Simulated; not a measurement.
# Simulated STM of Pd(111)-(2x2)-Ag, hcp site, part 3 of 3

Wanted: filled- and empty-state images of Pd(111)-(2x2)-Ag, hcp site.

Plane-wave DFT, PBE, built-in PAW (the session's first sound run).

So far, work function, upper face (eV): step 2 (relaxing the slab) 3.89; step 3 (band densities for the images) 3.88.

## Step 4: The same run with other settings

Level of this step: plane-wave DFT, PBE, built-in PAW; Tersoff-Hamann images.

A run with a changed input: it repeats the earlier run that gave the images with kpoints.mp_grid.grid from [12, 12, 1] to [3, 3, 1]; its output block differs too.

input.yaml reads:

```yaml
crystal:
  lattice:
    - [5.5012907576, 0.0, 0.0]
    - [2.7506453788, 4.7642575497, 0.0]
    - [0.0, 0.0, 26.1597031024]
  atoms:
    - { symbol: Pd, position: [0.0, 0.0, 0.3249272351] }
    - { symbol: Pd, position: [0.0, 0.5, 0.3249272351] }
    - { symbol: Pd, position: [0.5, 0.0, 0.3249272351] }
    - { symbol: Pd, position: [0.5, 0.5, 0.3249272351] }
    - { symbol: Pd, position: [0.1666666667, 0.1666666667, 0.4107803711] }
    - { symbol: Pd, position: [0.1666666667, 0.6666666667, 0.4107803711] }
    - { symbol: Pd, position: [0.6666666667, 0.1666666667, 0.4107803711] }
    - { symbol: Pd, position: [0.6666666667, 0.6666666667, 0.4107803711] }
    - { symbol: Pd, position: [0.3333333333, 0.3333333333, 0.4986382454] }
    - { symbol: Pd, position: [0.3327784414, 0.8336107793, 0.4987530603] }
    - { symbol: Pd, position: [0.8336107793, 0.3327784414, 0.4987530603] }
    - { symbol: Pd, position: [0.8336107793, 0.8336107793, 0.4987530603] }
    - { symbol: Pd, position: [0.0, 0.0, 0.5883379256] }
    - { symbol: Pd, position: [-0.0044944185, 0.5022472093, 0.5866923001] }
    - { symbol: Pd, position: [0.5022472093, -0.0044944185, 0.5866923001] }
    - { symbol: Pd, position: [0.5022472093, 0.5022472093, 0.5866923001] }
    - { symbol: Ag, position: [0.3333333333, 0.3333333333, 0.6704290225] }
kpoints:
  mp_grid: { grid: [3, 3, 1] }
hamiltonian:
  xc: pbe
scf:
  occupations: { method: fermi_dirac, width: 0.05 }
  convergence: { dr2_threshold: 1.0e-09 }
  n_extra_bands: 33
efield:
  axis: 3
  dipole_correction: true
  ramp_position: 0.97
  ramp_width: 0.06
output:
  band_densities: [{ e_range: [-0.5, 0] }, { e_range: [0, 0.5] }]
  write_potential: true
  write_density: true
  volumetric_format: npy
```

Run with:

```console
$ dft run input.yaml --threads 4 --pin off --max-ram 12288MiB --backend cpu --events-out ev --progress --plain --runs-dir out
```

Numbers of over 12 decimals in the logs are rounded to 6 here.

Output:

```text
[...]
Crystal: 17 atoms, lattice volume = 685.634 Å³
Basis set: ecut = 420 eV, 13365 PW (Γ)
Bands: 187, of which v1, the nominal top of the filled ones, is band 154 counted from 1 (153 counted from 0)
Symmetry: 6 space group operations
[...]
k-points: 3 of 9 (time reversal used)
[...]
SCF iter   1: F=—  HF=-119151.648941 eV  |F-HF|=—  |Δ(HF+E_count)|=         —  Δρ=1.18e-2  dr2=7.32e0  ethr=1.77e-3  p=0.235 e·Å  D=6.19e-2 V/Å  ΔV_dip=-1.62 eV  dr2_dipole=1.44e-1  V_vac-E_F(+/−)=3.35/4.97 eV  ⟨swp⟩=7.0  Hψ=2261  notcnv=0  defer=39
[...]
SCF iter  17: F=-119151.389743 eV  HF=-119151.389743 eV  |F-HF|=2.18e-10  |Δ(HF+E_count)|=  5.82e-11  Δρ=1.69e-7  dr2=4.81e-10  ethr=1.00e-12  p=0.183 e·Å  D=4.83e-2 V/Å  ΔV_dip=-1.26 eV  dr2_dipole=5.01e-14  V_vac-E_F(+/−)=4.08/5.35 eV  ⟨swp⟩=2.0  Hψ=813  notcnv=0
SCF 1 converged in 17 iterations: F = -119151.389743 eV  dr2 = 4.81e-10
[...]
SCF converged after 17 iterations
Free energy (F): -119151.389743 eV
[...]
Internal energy: -119151.015236 eV  (E = F + TS)
E sigma→0 (E₀):  -119151.202490 eV
Entropy (-TS):   -0.374507 eV (-22.030 meV/atom)
Fermi energy:    4.207268 eV
Dipole field:    D = 0.048301 V/Å  (p = 0.183015 e·Å, saw-weighted, corrected)
Work function:   Φ+ = 4.0834 eV   Φ− = 5.3469 eV
[...]
--- Band table (eV) ---
  k-point 0: bands = [... 150 lower, 4.3754, 4.6038, 4.6236, 4.6236, 4.6304, 4.6376, 4.6376, 5.2632, ... 29 higher]
  k-point 1: bands = [... 150 lower, 4.0422, 4.1689, 4.1835, 4.2100, 4.2213, 4.2250, 4.4023, 4.4034, ... 29 higher]
  k-point 2: bands = [... 150 lower, 3.9938, 4.0050, 4.0061, 4.0497, 4.0834, 4.0915, 4.0931, 4.1942, ... 29 higher]
--- Band densities, each state counted as filled ---
  window                                       electrons  max residual (eV)  cut levels
  e_range: [-0.5, 0]                           21.111111             3.3e-6           0
  e_range: [0, 0.5]                             9.777778             7.8e-6           0
```

It took 16 s on 4 threads of Arm Neoverse V2, shared host; peak memory 1.8 GiB.

```csv
quantity,this run,earlier run,difference
"work function, upper face (eV)",4.083,3.876,0.21
"work function, lower face (eV)",5.347,5.261,0.086
dipole along the normal (e·Å),0.1830,0.2006,-0.018
decay constant at -0.5 V (Å⁻¹),1.097,1.067,0.030
"corrugation at -0.5 V, setpoint from 3 Å (Å)",0.8742,0.8705,0.0036
decay constant at +0.5 V (Å⁻¹),1.109,1.025,0.084
"corrugation at +0.5 V, setpoint from 3 Å (Å)",0.7666,1.203,-0.44
```

What moves beyond 0.01 in its unit (for the dipole 0.5 % and 5e-5 e·Å, for corrugations under 0.1 Å a tenth of their size): corrugation at +0.5 V, setpoint from 3 Å (-0.436 Å), work function, upper face (+0.208 eV), dipole along the normal (-0.0176 e·Å), work function, lower face (+0.0862 eV) and decay constant at +0.5 V (+0.0843 Å⁻¹), among others.

The change shows in the results, which are not taken further.

## Step 5: The same run with other settings: kpoints.mp_grid.grid = [15, 15, 1]

Another changed input: it repeats the earlier run that gave the images with kpoints.mp_grid.grid from [12, 12, 1] to [15, 15, 1]; its output block differs too.

Changes to input.yaml since step 4:

```diff
@@ -24,3 +24,3 @@
 kpoints:
-  mp_grid: { grid: [3, 3, 1] }
+  mp_grid: { grid: [15, 15, 1] }
 hamiltonian:
```

Output:

```text
[...]
Crystal: 17 atoms, lattice volume = 685.634 Å³
Basis set: ecut = 420 eV, 13365 PW (Γ)
Bands: 187, of which v1, the nominal top of the filled ones, is band 154 counted from 1 (153 counted from 0)
Symmetry: 6 space group operations
[...]
k-points: 27 of 225 (time reversal used)
[...]
SCF iter   1: F=—  HF=-119151.723449 eV  |F-HF|=—  |Δ(HF+E_count)|=         —  Δρ=1.02e-2  dr2=5.29e0  ethr=1.77e-3  p=0.235 e·Å  D=6.19e-2 V/Å  ΔV_dip=-1.62 eV  dr2_dipole=6.84e-3  V_vac-E_F(+/−)=3.29/4.91 eV  ⟨swp⟩=7.4  Hψ=20944  notcnv=0  defer=321
[...]
SCF iter  16: F=-119151.580529 eV  HF=-119151.580529 eV  |F-HF|=1.75e-10  |Δ(HF+E_count)|=  1.16e-10  Δρ=7.79e-8  dr2=9.00e-11  ethr=1.00e-12  p=0.201 e·Å  D=5.29e-2 V/Å  ΔV_dip=-1.38 eV  dr2_dipole=4.80e-12  V_vac-E_F(+/−)=3.87/5.26 eV  ⟨swp⟩=14.9  Hψ=17271  notcnv=0
SCF 1 converged in 16 iterations: F = -119151.580529 eV  dr2 = 9.00e-11
[...]
SCF converged after 16 iterations
Free energy (F): -119151.580529 eV
[...]
Internal energy: -119151.285719 eV  (E = F + TS)
E sigma→0 (E₀):  -119151.433124 eV
Entropy (-TS):   -0.294810 eV (-17.342 meV/atom)
Fermi energy:    4.340621 eV
Dipole field:    D = 0.052933 V/Å  (p = 0.200568 e·Å, saw-weighted, corrected)
Work function:   Φ+ = 3.8725 eV   Φ− = 5.2572 eV
[...]
--- Band table (eV; the first three rows and the last of 27) ---
  k-point 0: bands = [... 150 lower, 4.5074, 4.6344, 4.6555, 4.6555, 4.6822, 4.6845, 4.6845, 5.3099, ... 29 higher]
  k-point 1: bands = [... 150 lower, 4.4797, 4.5807, 4.5990, 4.6187, 4.6272, 4.6278, 4.6508, 5.4511, ... 29 higher]
  k-point 2: bands = [... 150 lower, 4.4356, 4.4404, 4.4829, 4.5166, 4.5491, 4.5548, 4.5618, 5.4377, ... 29 higher]
  k-point 26: bands = [... 150 lower, 4.1119, 4.1155, 4.1186, 4.1211, 4.1707, 4.1749, 4.1761, 4.2360, ... 29 higher]
--- Band densities, each state counted as filled ---
  window                                       electrons  max residual (eV)  cut levels
  e_range: [-0.5, 0]                           21.200000             3.6e-6           0
  e_range: [0, 0.5]                             7.520000             5.7e-5           0
```

The job ended after 2.5 min (4 threads; peak memory 4.9 GiB).

This step gave:

```
energy at zero smearing   : -119151.4331 eV
work function, upper face : 3.872 eV
work function, lower face : 5.257 eV
decay constant at -0.5 V  : 1.076 Å⁻¹
decay constant at +0.5 V  : 1.042 Å⁻¹
```

Tip height over the top atom over a1 and a2. Constant current at the density 4.194e-05 e/Å^3, sample bias -0.5 V.

Ten even steps from '_' (2.49 Å) to '@' (3.38 Å):
```
______..::::--====++++++++====--::::..__
..........::::::------==------::::::....
::::::::::::::::::::::::::::::::::::::::
----------::::::..................::::::
============--::::....________....::::--
==++++++++++====--::..__________..::--==
++************++==--::..________..::--==
****##########****++--::..______..::--++
**####%%%%%%%%####**++==::..____..::==++
**##%%%%@@@@@@%%%%##**++--::......::--++
**##%%%%@@@@@@@@%%%%##**++--::....::--++
**##%%%%@@@@@@@@@@%%%%##**==--::..::--==
++**##%%@@@@@@@@@@@@%%##**++==::::::::==
==**##%%@@@@@@@@@@@@@@%%##**==--::::::--
==++**##%%@@@@@@@@@@@@%%##**++==::::::::
--==++**##%%@@@@@@@@@@%%##**++==--::..::
::--==++**##%%%%%%%%%%%%##**++==--::....
..::--==++**####%%%%%%####**++==--::..__
__..::--==++****########****++==--::..__
____..::--====++**********++====--::..__
```
Columns: a1 from 0 to 0.95; rows upwards: a2 from 0 to 0.95.

Tip height over the top atom over a1 and a2. Constant current at the density 1.022e-04 e/Å^3, sample bias +0.5 V.

Values in Å, 12 rows by 16 columns, each cell a mean:
```
2.32 2.33 2.38 2.47 2.59 2.70 2.78 2.85 2.88 2.88 2.85 2.78 2.67 2.56 2.46 2.37
2.52 2.52 2.53 2.53 2.53 2.55 2.58 2.61 2.64 2.64 2.63 2.61 2.56 2.53 2.51 2.51
2.74 2.77 2.78 2.76 2.70 2.64 2.57 2.50 2.45 2.42 2.42 2.43 2.46 2.52 2.60 2.67
2.93 3.00 3.03 3.03 2.99 2.92 2.82 2.69 2.52 2.39 2.31 2.30 2.40 2.54 2.68 2.81
3.04 3.13 3.19 3.21 3.19 3.14 3.06 2.94 2.76 2.58 2.42 2.33 2.39 2.55 2.73 2.89
3.09 3.20 3.28 3.33 3.34 3.31 3.25 3.15 3.00 2.82 2.64 2.47 2.43 2.55 2.73 2.91
3.07 3.21 3.32 3.39 3.43 3.42 3.39 3.32 3.19 3.05 2.87 2.68 2.52 2.54 2.68 2.87
2.99 3.15 3.28 3.37 3.44 3.46 3.44 3.40 3.30 3.18 3.02 2.84 2.63 2.54 2.60 2.77
2.85 3.04 3.19 3.31 3.40 3.44 3.45 3.42 3.35 3.25 3.12 2.95 2.72 2.57 2.53 2.63
2.63 2.83 3.00 3.15 3.27 3.34 3.38 3.38 3.33 3.26 3.15 3.01 2.79 2.60 2.46 2.46
2.42 2.59 2.77 2.94 3.10 3.19 3.25 3.27 3.25 3.20 3.11 2.99 2.80 2.62 2.44 2.34
2.27 2.37 2.52 2.69 2.86 2.98 3.06 3.11 3.12 3.09 3.02 2.93 2.77 2.60 2.44 2.30
```
Columns: a1 from 0 to 0.95; rows upwards: a2 from 0 to 0.95.

```csv
quantity,this run,earlier run,difference
"work function, upper face (eV)",3.872,3.876,-0.0032
"work function, lower face (eV)",5.257,5.261,-0.0035
dipole along the normal (e·Å),0.2006,0.2006,-5.4e-5
decay constant at -0.5 V (Å⁻¹),1.076,1.067,0.0090
"corrugation at -0.5 V, setpoint from 3 Å (Å)",0.8929,0.8705,0.022
decay constant at +0.5 V (Å⁻¹),1.042,1.025,0.017
"corrugation at +0.5 V, setpoint from 3 Å (Å)",1.219,1.203,0.016
```

What moves beyond 0.01 in its unit (for the dipole 0.5 % and 5e-5 e·Å, for corrugations under 0.1 Å a tenth of their size): corrugation at -0.5 V, setpoint from 3 Å (+0.0223 Å), decay constant at +0.5 V (+0.0167 Å⁻¹) and corrugation at +0.5 V, setpoint from 3 Å (+0.0165 Å).

## Step 6: Results

```yaml
work_function: 3.88 eV
filled_states_sample_bias_minus_0p1_v_setpoint_the_mean_density_at_3_a: corrugation 0.78 Å, highest over Ag
filled_states_sample_bias_minus_0p1_v_setpoint_the_mean_density_at_5_a: corrugation 0.26 Å, highest over Ag
filled_states_sample_bias_minus_0p5_v_setpoint_the_mean_density_at_3_a: corrugation 0.87 Å, highest over Ag
filled_states_sample_bias_minus_0p5_v_setpoint_the_mean_density_at_5_a: corrugation 0.32 Å, highest over Ag
filled_states_sample_bias_minus_1_v_setpoint_the_mean_density_at_3_a: corrugation 0.92 Å, highest over Ag
filled_states_sample_bias_minus_1_v_setpoint_the_mean_density_at_5_a: corrugation 0.35 Å, highest over Ag
empty_states_sample_bias_plus_0p1_v_setpoint_the_mean_density_at_3_a: corrugation 1.0 Å, highest over Ag
empty_states_sample_bias_plus_0p1_v_setpoint_the_mean_density_at_5_a: corrugation 0.48 Å, highest over Ag
empty_states_sample_bias_plus_0p5_v_setpoint_the_mean_density_at_3_a: corrugation 1.2 Å, highest over Ag
empty_states_sample_bias_plus_0p5_v_setpoint_the_mean_density_at_5_a: corrugation 0.48 Å, highest over Ag
empty_states_sample_bias_plus_1_v_setpoint_the_mean_density_at_3_a: corrugation 1.2 Å, highest over Ag
empty_states_sample_bias_plus_1_v_setpoint_the_mean_density_at_5_a: corrugation 0.45 Å, highest over Ag
```

What this shows: The bright spots lie over Ag in the filled states and over Ag in the empty states, with corrugations from 0.26 to 1.2 Å. Between 3 and 5 Å the density falls as exp(−2κz) with κ from 0.98 to 1.10 Å⁻¹, so the current drops by a factor of 7.1 to 9.1 per ångström. Windows of 0.1 eV or less hold few states of the mesh, so their images are sensitive to sampling. The Tersoff-Hamann model takes an s-wave tip and leaves out forces between tip and sample. The in-plane cell was held at the value typed in, not relaxed. Spin-orbit coupling is left out, which matters for the bands of elements this heavy.

[Logs are printed without paths, hosts, clocks, repeated set-up lines and the standing remarks that a program may print on its own settings, such as how far it seeks lower states.]

[Hosts, paths, dates, database ids (printed as entryN), source tags and the programs' standing remarks are cut or masked in the printed files.]
